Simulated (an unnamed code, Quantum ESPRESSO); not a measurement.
# Thickness dependence of honeycomb InP, part 4 of 8

Aim: screening, gap and ionisation potential of honeycomb InP against the number of layers.

Quantum ESPRESSO 7.5; plane-wave DFT, LDA, GBRV ultrasoft pseudopotentials; geometry by the unnamed code with PAW datasets.

So far. Step 6 (Potential by pp.x, 1 layer): The slope in the vacuum is 0.100 eV/Å for an applied 0.10 V/Å, as it should be. Step 7 (Band structure, 1 layer: no field): Along this path the valence top lies at K and the conduction bottom at Γ.

### 9. Relaxation with the unnamed code, 2 layers

Level of this step: plane-wave DFT, PBE-D3(BJ), unnamed-code PAW (unnamed code).

System of this step: honeycomb InP, 2 layers, AA' stacking. The cell holds 4 atoms: 2 P and 2 In. Cell: a = 4.250 Å, b = 4.250 Å, c = 21.300 Å, α = 90.0°, β = 90.0°, γ = 120.0°. It derives from InP. Vacuum lies along c.

The input, input.yaml:

```yaml
crystal:
  lattice:
    - [4.25, 0.0, 0.0]
    - [-2.125, 3.6806079661, 0.0]
    - [0.0, 0.0, 21.3]
  atoms:
    - { symbol: P, position: [0.6666666667, 0.3333333333, 0.3990610329] }
    - { symbol: In, position: [0.3333333333, 0.6666666667, 0.4225352113] }
    - { symbol: P, position: [0.3333333333, 0.6666666667, 0.5774647887] }
    - { symbol: In, position: [0.6666666667, 0.3333333333, 0.6009389671] }
kpoints:
  mp_grid: { grid: [6, 6, 1] }
hamiltonian:
  xc: pbe
  dispersion: d3bj
scf:
  occupations: { method: fermi_dirac, width: 0.05 }
  convergence: { dr2_threshold: 1.0e-08 }
efield:
  axis: 3
  dipole_correction: true
  ramp_position: 0.97
  ramp_width: 0.04
relax:
  f_tol: 0.01
  cell: { fix: [c, alpha, beta] }
output:
  write_potential: true
  write_density: true
  volumetric_format: npy
```

Started as:

```
> dft run input.yaml --threads 2 --pin off --max-ram 4096MiB --backend cpu --events-out ev --progress --plain --runs-dir out
```

Numbers of over 12 decimals in the logs are rounded to 6 here.

Output:

```text
[...]
Crystal: 4 atoms, lattice volume = 333.187 Å³
Basis set: ecut = 420 eV, 6533 PW (Γ), exchange–correlation on 60×60×288 points (8 copies of the dense FFT grid, shifted against one another)
Bands: 22, of which v1, the nominal top of the filled ones, is band 18 counted from 1 (17 counted from 0)
Symmetry: 6 space group operations
[...]
k-points: 7 of 36 (time reversal used)
[...]
SCF iter   1: F=—  HF=-12707.199992 eV  |F-HF|=—  |Δ(HF+E_count)|=         —  Δρ=2.42e-3  dr2=2.04e-1  ethr=1.77e-3  p=0.123 e·Å  D=6.68e-2 V/Å  ΔV_dip=-1.42 eV  dr2_dipole=7.89e-2  V_vac-E_F(+/−)=3.96/5.38 eV  ⟨swp⟩=9.3  Hψ=976  notcnv=0
[...]
SCF iter  10: F=-12707.168941 eV  HF=-12707.168941 eV  |F-HF|=5.52e-9  |Δ(HF+E_count)|=   4.05e-8  Δρ=6.97e-7  dr2=2.47e-9  ethr=2.78e-11  p=0.193 e·Å  D=1.05e-1 V/Å  ΔV_dip=-2.23 eV  dr2_dipole=1.37e-11  V_vac-E_F(+/−)=3.45/5.68 eV  ⟨swp⟩=9.3  Hψ=1049  notcnv=0
SCF 1 converged in 10 iterations: F = -12707.168941 eV  dr2 = 2.47e-9
[...]
relax step   1: F+E_penalty+E_count = -12707.16894054 eV  Δ(F+E_penalty+E_count) = +0.000e0 eV  max|allowed force component| = 2.652e-1 eV/Å  Δτ_max = 0.0000 Å  P = -0.488 GPa  Ω = 333.187 Å³  fix = [c, alpha, beta]  reactions: c -0.553 GPa  (10 SCF iters, accepted)
Crystal: 4 atoms, lattice volume = 329.297 Å³
Basis set: ecut = 420 eV, 6377 PW (Γ), exchange–correlation on 60×60×288 points (8 copies of the dense FFT grid, shifted against one another)
[...]
SCF iter   9: F=-12707.274891 eV  HF=-12707.274891 eV  |F-HF|=3.34e-9  |Δ(HF+E_count)|=   5.50e-8  Δρ=7.23e-7  dr2=2.13e-9  ethr=2.78e-11  p=0.203 e·Å  D=1.12e-1 V/Å  ΔV_dip=-2.38 eV  dr2_dipole=1.67e-10  V_vac-E_F(+/−)=3.33/5.70 eV  ⟨swp⟩=10.4  Hψ=1151  notcnv=0
SCF 2 converged in 9 iterations: F = -12707.274891 eV  dr2 = 2.13e-9
relax step   2: F+E_penalty+E_count = -12707.27489067 eV  Δ(F+E_penalty+E_count) = -1.060e-1 eV  max|allowed force component| = 1.929e-1 eV/Å  Δτ_max = 0.1993 Å  P = -0.027 GPa  Ω = 329.297 Å³  energy of the carried Pulay correction = +2.692e-4 eV  fix = [c, alpha, beta]  reactions: c -0.334 GPa  (9 SCF iters, accepted)
Crystal: 4 atoms, lattice volume = 332.549 Å³
Basis set: ecut = 420 eV, 6521 PW (Γ), exchange–correlation on 60×60×288 points (8 copies of the dense FFT grid, shifted against one another)
[...]
SCF iter  10: F=-12707.285420 eV  HF=-12707.285420 eV  |F-HF|=3.27e-10  |Δ(HF+E_count)|=   7.36e-9  Δρ=4.42e-7  dr2=9.69e-10  ethr=2.78e-11  p=0.202 e·Å  D=1.10e-1 V/Å  ΔV_dip=-2.34 eV  dr2_dipole=3.02e-13  V_vac-E_F(+/−)=3.31/5.65 eV  ⟨swp⟩=9.6  Hψ=1092  notcnv=0
SCF 3 converged in 10 iterations: F = -12707.285420 eV  dr2 = 9.69e-10
relax step   3: F+E_penalty+E_count = -12707.28542022 eV  Δ(F+E_penalty+E_count) = -1.053e-2 eV  max|allowed force component| = 6.421e-1 eV/Å  Δτ_max = 0.1946 Å  P = +0.361 GPa  Ω = 332.549 Å³  energy of the carried Pulay correction = +4.396e-5 eV  fix = [c, alpha, beta]  reactions: c +0.406 GPa  (10 SCF iters, accepted)
[... from here on, the SCF cycles and remarks between the steps are left out ...]
relax step   4: F+E_penalty+E_count = -12707.42105405 eV  Δ(F+E_penalty+E_count) = -1.356e-1 eV  max|allowed force component| = 4.767e-1 eV/Å  Δτ_max = 0.1774 Å  P = +0.152 GPa  Ω = 338.376 Å³  energy of the carried Pulay correction = -3.543e-4 eV  fix = [c, alpha, beta]  reactions: c -0.222 GPa  (8 SCF iters, accepted)
relax step   5: F+E_penalty+E_count = -12707.58414316 eV  Δ(F+E_penalty+E_count) = -1.631e-1 eV  max|allowed force component| = 6.183e-1 eV/Å  Δτ_max = 0.1964 Å  P = +0.002 GPa  Ω = 343.046 Å³  energy of the carried Pulay correction = -6.685e-4 eV  fix = [c, alpha, beta]  reactions: c -0.452 GPa  (9 SCF iters, accepted)
relax step   6: F+E_penalty+E_count = -12707.71498682 eV  Δ(F+E_penalty+E_count) = -1.308e-1 eV  max|allowed force component| = 2.393e-1 eV/Å  Δτ_max = 0.1959 Å  P = +0.102 GPa  Ω = 345.619 Å³  energy of the carried Pulay correction = -8.397e-4 eV  fix = [c, alpha, beta]  reactions: c -0.020 GPa  (9 SCF iters, accepted)
relax step   7: F+E_penalty+E_count = -12707.71377263 eV  Δ(F+E_penalty+E_count) = +1.214e-3 eV  max|allowed force component| = 5.677e-1 eV/Å  Δτ_max = 0.1642 Å  P = -0.240 GPa  Ω = 347.774 Å³  energy of the carried Pulay correction = -9.821e-4 eV  fix = [c, alpha, beta]  (9 SCF iters, rejected (line search))
relax step   8: F+E_penalty+E_count = -12707.74980950 eV  Δ(F+E_penalty+E_count) = -3.482e-2 eV  max|allowed force component| = 1.196e-1 eV/Å  Δτ_max = 0.0821 Å  P = -0.024 GPa  Ω = 342.486 Å³  energy of the carried Pulay correction = -6.310e-4 eV  fix = [c, alpha, beta]  reactions: c +0.059 GPa  (8 SCF iters, accepted)
relax step   9: F+E_penalty+E_count = -12707.76446344 eV  Δ(F+E_penalty+E_count) = -1.465e-2 eV  max|allowed force component| = 8.826e-2 eV/Å  Δτ_max = 0.0956 Å  P = -0.170 GPa  Ω = 337.506 Å³  energy of the carried Pulay correction = -2.952e-4 eV  fix = [c, alpha, beta]  reactions: c +0.008 GPa  (7 SCF iters, accepted)
relax step  10: F+E_penalty+E_count = -12707.76882957 eV  Δ(F+E_penalty+E_count) = -4.366e-3 eV  max|allowed force component| = 3.901e-2 eV/Å  Δτ_max = 0.0223 Å  P = +0.101 GPa  Ω = 330.847 Å³  energy of the carried Pulay correction = +1.616e-4 eV  fix = [c, alpha, beta]  reactions: c +0.065 GPa  (7 SCF iters, accepted)
relax step  11: F+E_penalty+E_count = -12707.76933587 eV  Δ(F+E_penalty+E_count) = -5.063e-4 eV  max|allowed force component| = 5.387e-3 eV/Å  Δτ_max = 0.0056 Å  P = +0.000 GPa  Ω = 331.901 Å³  energy of the carried Pulay correction = +8.864e-5 eV  fix = [c, alpha, beta]  reactions: c +0.001 GPa  (6 SCF iters, accepted)
[...]
SCF iter   1: F=—  HF=-12707.769302 eV  |F-HF|=—  |Δ(HF+E_count)|=         —  Δρ=4.48e-6  dr2=1.23e-8  ethr=4.55e-7  p=-0.000 e·Å  D=-2.48e-5 V/Å  ΔV_dip=0.00 eV  dr2_dipole=3.31e-13  V_vac-E_F(+/−)=5.42/5.42 eV  ⟨swp⟩=4.3  Hψ=1461  notcnv=0
[...]
eigensolver tolerance schedule: the retry pair's looser diagonalisation over-reported the residual by 13278.54 of it (diagonalisation noise at an unbounded share of the residual, at the tolerance the schedule requests for it); recorded, not acted on — ethr = c·dr2/N_el stays at c = 1.0e-1
[...]
SCF iter   2: F=—  HF=-12707.769223 eV  |F-HF|=—  |Δ(HF+E_count)|=   7.89e-5  Δρ=1.59e-6  dr2=4.65e-9  ethr=2.78e-11  p=-0.000 e·Å  D=-2.51e-5 V/Å  ΔV_dip=0.00 eV  dr2_dipole=4.77e-12  V_vac-E_F(+/−)=5.42/5.42 eV  ⟨swp⟩=11.6  Hψ=1551  notcnv=0
SCF iter   3: F=-12707.769223 eV  HF=-12707.769223 eV  |F-HF|=2.36e-10  |Δ(HF+E_count)|=   1.40e-9  Δρ=4.17e-7  dr2=5.47e-10  ethr=1.29e-11  p=-0.000 e·Å  D=-2.47e-5 V/Å  ΔV_dip=0.00 eV  dr2_dipole=6.24e-13  V_vac-E_F(+/−)=5.42/5.42 eV  ⟨swp⟩=7.0  Hψ=1099  notcnv=0
SCF 12 converged in 3 iterations: F = -12707.769223 eV  dr2 = 5.47e-10
relax step  12: F+E_penalty+E_count = -12707.76922331 eV  Δ(F+E_penalty+E_count) = +1.126e-4 eV  max|allowed force component| = 5.390e-3 eV/Å  Δτ_max = 0.0000 Å  P = +0.001 GPa  Ω = 331.901 Å³  fix = [c, alpha, beta]  reactions: c +0.001 GPa  stress off target by 4.63e-4 GPa on what of the cell is left free  SCF on the basis re-selected at this cell (its energy is not comparable with the rows above)  (3 SCF iters)
[...]
SCF converged after 3 iterations
Free energy (F): -12707.769223 eV
[...]
Internal energy: -12707.766664 eV  (E = F + TS)
E sigma→0 (E₀):  -12707.767944 eV
Entropy (-TS):   -0.002559 eV (-0.640 meV/atom)
Fermi energy:    -1.680532 eV
Dipole field:    D = -0.000026 V/Å  (p = -0.000047 e·Å, saw-weighted, corrected)
Work function:   Φ+ = 5.4218 eV   Φ− = 5.4212 eV
[...]
--- Forces (eV/Å), atoms counted from 1 ---
  atom   1  P      0.00000000    -0.00000000     0.00053383
  atom   2  In    -0.00000000     0.00000000    -0.00447758
  atom   3  P      0.00000000     0.00000000    -0.00144498
  atom   4  In    -0.00000000    -0.00000000     0.00538978
  max |Σ_I F_I| component: 1.04e-6 eV/Å
--- Stress (GPa, compression-positive) ---
        0.000463       0.000000       0.000000
        0.000000       0.000463      -0.000000
        0.000000      -0.000000       0.000837
  P = ⅓ Tr σ = 0.0006 GPa (0.006 kbar)
--- Band table (eV; the first three rows and the last of 7) ---
  k-point 0: bands = [... 14 lower, -2.6030, -2.0636, -1.8495, -1.8495, -1.5748, -0.3908, 2.5105, 2.5105]
  k-point 1: bands = [... 14 lower, -3.2742, -3.0392, -2.1650, -1.9661, -0.1408, 0.7551, 1.9458, 2.6348]
  k-point 2: bands = [... 14 lower, -4.0477, -3.6974, -2.6790, -2.0667, -0.1096, 0.8265, 1.5646, 2.5547]
  k-point 6: bands = [... 14 lower, -5.4377, -4.1075, -2.9127, -2.9124, 1.5249, 1.5252, 2.2392, 3.4379]
--- Relaxed structure (11 steps of the walk, 10 accepted, 1 SCFs on fresh bases) ---
[...]
cell:  # Å, volume = 331.9012 Å³
    - [4.241791, 0, 0]
    - [-2.120896, 3.673499, 0]
    - [0, 0, 21.3]
  atoms:
    - { symbol: P, position: [0.666667, 0.333333, 0.415855] }
    - { symbol: In, position: [0.333333, 0.666667, 0.448306] }
    - { symbol: P, position: [0.333333, 0.666667, 0.584150] }
    - { symbol: In, position: [0.666667, 0.333333, 0.551689] }
```

It took 27 s on 2 threads of Arm Neoverse V2, shared host; peak memory 0.47 GiB.

The steps of the relaxation:

| step | energy less that of the first step (eV) | largest force component (eV/Å) | pressure (GPa) | volume (Å³) |
| --- | --- | --- | --- | --- |
| 1 | 0.0000 | 0.2652 | -0.49 | 333.19 |
| 2 | -0.1059 | 0.1929 | -0.03 | 329.30 |
| 3 | -0.1165 | 0.6421 | 0.36 | 332.55 |
| 4 | -0.2521 | 0.4768 | 0.15 | 338.38 |
| 5 | -0.4152 | 0.6183 | 0.00 | 343.05 |
| 6 | -0.5460 | 0.2393 | 0.10 | 345.62 |
| 7 | -0.5448 | 0.5677 | -0.24 | 347.77 |
| 8 | -0.5809 | 0.1196 | -0.02 | 342.49 |
| 9 | -0.5955 | 0.0883 | -0.17 | 337.51 |
| 10 | -0.5999 | 0.0390 | 0.10 | 330.85 |
| 11 | -0.6004 | 0.0054 | 0.00 | 331.90 |
| 12* | -0.6003 | 0.0054 | 0.00 | 331.90 |

Relaxation steps marked * repeat the geometry before them on a plane-wave basis chosen anew for their cell, so energy and pressure can jump there. Relaxation step 7 was tried and not accepted.

| cell as run | before | after | change |
| --- | --- | --- | --- |
| a (Å) | 4.250 | 4.242 | -0.2 % |
| b (Å) | 4.250 | 4.242 | -0.2 % |

The atoms that moved most (Å, along periodic axes as changes of fractional coordinates times the final cell, across vacuum about the mean position):

| atom | dx | dy | dz | length |
| --- | --- | --- | --- | --- |
| In4 | 0.000 | 0.000 | -1.049 | 1.049 |
| In2 | 0.000 | 0.000 | 0.549 | 0.549 |
| P1 | 0.000 | 0.000 | 0.358 | 0.358 |
| P3 | 0.000 | 0.000 | 0.142 | 0.142 |

The relaxed structure:

```xyz
4
Lattice="4.2418 0.0000 0.0000 -2.1209 3.6735 0.0000 0.0000 0.0000 21.3000" Properties=species:S:1:pos:R:3
P     2.1209    1.2245    8.8577
In    0.0000    2.4490    9.5489
P     0.0000    2.4490   12.4424
In    2.1209    1.2245   11.7510
```

Numbers from this step:

| Item | Value |
| --- | --- |
| free energy | -12707.7692 eV |
| energy at zero smearing | -12707.7679 eV |
| smearing term TS | 0.002559 eV |
| Fermi energy | -1.681 eV |
| gap by band count | 0.2746 eV |
| dipole along the normal | -4.69e-5 e·Å |
| vacuum level at the upper face over a Fermi level inside the gap | 5.422 eV |
| vacuum level at the lower face over a Fermi level inside the gap | 5.421 eV |

### 10. Self-consistent run, 2 layers: no field

Level of this step: plane-wave DFT, LDA, GBRV ultrasoft pseudopotentials (Quantum ESPRESSO 7.5).

The input, n2.f0.in:

```
&control
  prefix = 'n2.f0'
  outdir = './out'
  pseudo_dir = './pseudo'
  calculation = 'scf'
  tprnfor = .true.
  tefield = .true.
  dipfield = .true.
/
&system
  ibrav = 0
  nat = 4
  ntyp = 2
  ecutwfc = 40
  ecutrho = 200
  occupations = 'smearing'
  smearing = 'fd'
  degauss = 0.004
  edir = 3
  emaxpos = 0.97
  eopreg = 0.04
  eamp = 0.0
  nbnd = 22
/
&electrons
  conv_thr = 1e-09
  mixing_beta = 0.4
  electron_maxstep = 120
  mixing_mode = 'plain'
/
ATOMIC_SPECIES
  P   30.9738  p_lda_v1.5.uspp.F.UPF
  In  114.8180  in_lda_v1.4.uspp.F.UPF
CELL_PARAMETERS angstrom
  4.24179120738337 -0.00000000000000 0.00000000000000
  -2.12089560369168 3.67349894314346 -0.00000000000000
  0.00000000000000 -0.00000000000000 21.30000000000000
ATOMIC_POSITIONS crystal
  P   0.666666666667 0.333333333333 0.415855223724
  In  0.333333333333 0.666666666667 0.448305539929
  P   0.333333333333 0.666666666667 0.584149858476
  In  0.666666666667 0.333333333333 0.551689377871
K_POINTS automatic
  6 6 1 0 0 0
```

Started as:

```
> OMP_NUM_THREADS=1 mpirun -n 2 pw.x -nk 2 -in n2.f0.in > n2.f0.out
```

Output:

```text
[banner, memory and clock lines left out]
Program PWSCF v.7.5 starts
[...]
number of electrons       =        36.00
     number of Kohn-Sham states=           22
     kinetic-energy cutoff     =      40.0000  Ry
     charge density cutoff     =     200.0000  Ry
[...]
number of k points=    20  Fermi-Dirac smearing, width (Ry)=  0.0040
[...]
Dense  grid:   106969 G-vectors     FFT dimensions: (  40,  40, 192)
[...]
negative rho (up, down):  4.475E-04 0.000E+00
[...]
Starting wfcs are   26 randomized atomic wfcs
[...]
negative rho (up, down):  2.760E-04 0.000E+00
[...]
estimated scf accuracy    <       4.79406569 Ry
[...]
negative rho (up, down):  2.553E-04 0.000E+00
[...]
estimated scf accuracy    <       0.28466827 Ry
[...]
negative rho (up, down):  2.693E-04 0.000E+00
[...]
estimated scf accuracy    <       0.04488286 Ry
[...]
negative rho (up, down):  3.084E-04 0.000E+00
[...]
estimated scf accuracy    <       0.00644122 Ry
[...]
negative rho (up, down):  3.089E-04 0.000E+00
[...]
estimated scf accuracy    <       0.00086583 Ry
[...]
negative rho (up, down):  2.935E-04 0.000E+00
[...]
estimated scf accuracy    <       0.00151821 Ry
[...]
negative rho (up, down):  2.883E-04 0.000E+00
[...]
estimated scf accuracy    <       0.00010403 Ry
[...]
negative rho (up, down):  2.882E-04 0.000E+00
[...]
estimated scf accuracy    <       0.00000407 Ry
[...]
negative rho (up, down):  2.876E-04 0.000E+00
[...]
estimated scf accuracy    <       0.00000204 Ry
[...]
negative rho (up, down):  2.877E-04 0.000E+00
[...]
estimated scf accuracy    <       0.00000054 Ry
[...]
negative rho (up, down):  2.877E-04 0.000E+00
[...]
estimated scf accuracy    <       0.00000004 Ry
[...]
negative rho (up, down):  2.878E-04 0.000E+00
[...]
Total length         38.6411 bohr
[...]
estimated scf accuracy    <          1.2E-09 Ry
[...]
negative rho (up, down):  2.880E-04 0.000E+00
[...]
Computed dipole along edir(3) :
        Dipole               -0.0000 Ry au,         -0.0001 Debye
        Dipole field         -0.0000 Ry au,
        Potential amp.        0.0000 Ry
        Total length         38.6411 bohr
[...]
the Fermi energy is    -1.9673 ev
!    total energy              =    -297.30645989 Ry
     estimated scf accuracy    <          3.2E-10 Ry
     smearing contrib. (-TS)   =      -0.00066785 Ry
     internal energy E=F+TS    =    -297.30579204 Ry
[...]
one-electron contribution =   -1258.12949876 Ry
     hartree contribution      =     641.84979856 Ry
     xc contribution           =     -86.13462369 Ry
     ewald contribution        =     405.10853185 Ry
     electric field correction =       0.00000000 Ry
     convergence has been achieved in  13 iterations
     negative rho (up, down):  2.880E-04 0.000E+00
[...]
Total force =     0.015966     Total SCF correction =     0.000046
[...]
```

Numbers from this step:

```
free energy                          : -4045.0605 eV
energy at zero smearing              : -4045.0559 eV
Fermi energy                         : -1.967 eV
dipole along the normal              : -2.08e-5 e·Å
valence top, on the run's zero       : -2.056 eV
conduction bottom, on the run's zero : -1.993 eV
gap by band count                    : 0.06268 eV
```

### 11. Electrostatic potential, 2 layers

The input, n2.f0.pot.in:

```
&inputpp
  prefix = 'n2.f0'
  outdir = './out'
  filplot = 'n2.f0.pot.dat'
  plot_num = 11
/
```

Started as:

```
> OMP_NUM_THREADS=1 mpirun -n 2 pp.x -in n2.f0.pot.in > n2.f0.pot.out
```

This step gave:

* slope of the potential above: 3.48e-5 eV/Å
* upper vacuum line continued to the top atoms, over the valence top: 5.775 eV
* slope of the potential below: -3.14e-5 eV/Å
* lower vacuum line continued to the bottom atoms, over the valence top: 5.774 eV
* vacuum level at the upper face over the valence top of the mesh: 5.775 eV
* vacuum level at the lower face over the valence top of the mesh: 5.775 eV

### 12. Ground state, 2 layers: field 0.1 V/Å

n2.f1.in, as its differences from the input of step 10:

```diff
@@ -1,3 +1,3 @@
 &control
-  prefix = 'n2.f0'
+  prefix = 'n2.f1'
   outdir = './out'
@@ -21,3 +21,3 @@
   eopreg = 0.04
-  eamp = 0.0
+  eamp = 0.00194469
   nbnd = 22
@@ -29,2 +29,3 @@
   mixing_mode = 'plain'
+  startingpot = 'file'
 /
```

Started as:

```
> cp -r out/n2.f0.save out/n2.f1.save
> OMP_NUM_THREADS=1 mpirun -n 2 pw.x -nk 2 -in n2.f1.in > n2.f1.out
```

Output:

```text
[banner, memory and clock lines left out]
Program PWSCF v.7.5 starts
[...]
number of electrons       =        36.00
     number of Kohn-Sham states=           22
     kinetic-energy cutoff     =      40.0000  Ry
     charge density cutoff     =     200.0000  Ry
[...]
number of k points=    20  Fermi-Dirac smearing, width (Ry)=  0.0040
[...]
Dense  grid:   106969 G-vectors     FFT dimensions: (  40,  40, 192)
[...]
The initial density is read from file :
[...]
negative rho (up, down):  2.880E-04 0.000E+00
[...]
Starting wfcs are   26 randomized atomic wfcs
[...]
negative rho (up, down):  2.873E-04 0.000E+00
[...]
estimated scf accuracy    <       0.01658723 Ry
[...]
negative rho (up, down):  2.872E-04 0.000E+00
[...]
estimated scf accuracy    <       0.18335852 Ry
[...]
negative rho (up, down):  2.875E-04 0.000E+00
[...]
estimated scf accuracy    <       0.00004871 Ry
[...]
negative rho (up, down):  2.876E-04 0.000E+00
[...]
estimated scf accuracy    <       0.00001752 Ry
[...]
negative rho (up, down):  2.878E-04 0.000E+00
[...]
estimated scf accuracy    <       0.00000044 Ry
[...]
negative rho (up, down):  2.878E-04 0.000E+00
[...]
estimated scf accuracy    <       0.00000013 Ry
[...]
negative rho (up, down):  2.878E-04 0.000E+00
[...]
estimated scf accuracy    <       0.00000001 Ry
[...]
negative rho (up, down):  2.878E-04 0.000E+00
[...]
estimated scf accuracy    <          1.2E-09 Ry
[...]
negative rho (up, down):  2.878E-04 0.000E+00
[...]
Computed dipole along edir(3) :
        Dipole                0.0953 Ry au,          0.2421 Debye
        Dipole field          0.0005 Ry au,
        E field amplitude [Ha a.u.]:  1.9447E-03
        Potential amp.        0.1090 Ry
        Total length         38.6411 bohr
[...]
the Fermi energy is    -1.9525 ev
!    total energy              =    -297.30664494 Ry
     estimated scf accuracy    <          9.9E-11 Ry
     smearing contrib. (-TS)   =      -0.00066772 Ry
     internal energy E=F+TS    =    -297.30597722 Ry
[...]
one-electron contribution =   -1258.12769805 Ry
     hartree contribution      =     641.84807179 Ry
     xc contribution           =     -86.13456324 Ry
     ewald contribution        =     405.10853185 Ry
     electric field correction =      -0.00031957 Ry
     convergence has been achieved in   9 iterations
     negative rho (up, down):  2.878E-04 0.000E+00
[...]
Total force =     0.016013     Total SCF correction =     0.000016
[...]
```

Numbers from this step:

* free energy: -4045.0630 eV
* energy at zero smearing: -4045.0584 eV
* Fermi energy: -1.952 eV
* dipole along the normal: 0.05040 e·Å
* valence top, on the run's zero: -2.041 eV
* conduction bottom, on the run's zero: -1.978 eV
* gap by band count: 0.06260 eV

### 13. Potential by pp.x, 2 layers

The input, n2.f1.pot.in:

```
&inputpp
  prefix = 'n2.f1'
  outdir = './out'
  filplot = 'n2.f1.pot.dat'
  plot_num = 11
/
```

Started as:

```
> OMP_NUM_THREADS=1 mpirun -n 2 pp.x -in n2.f1.pot.in > n2.f1.pot.out
```

Numbers from this step:

```
slope of the potential above                                          : 0.1000 eV/Å
upper vacuum line continued to the top atoms, over the valence top    : 5.662 eV
slope of the potential below                                          : 0.09996 eV/Å
lower vacuum line continued to the bottom atoms, over the valence top : 5.889 eV
```

The slope in the vacuum is 0.100 eV/Å for an applied 0.10 V/Å, as it should be.

(Continued in part 5 of 8.)

[Logs are printed without paths, hosts, clocks, repeated set-up lines and the standing remarks that a program may print on its own settings, such as how far it seeks lower states.]

[Hosts, paths, dates, database ids (printed as entryN), source tags and the programs' standing remarks are cut or masked in the printed files.]

[Maps of the electrostatic potential energy from the unnamed code leave out the sawtooth potential of an applied field or a dipole correction, so their vacuum need not be flat; planar profiles and work functions include it.]
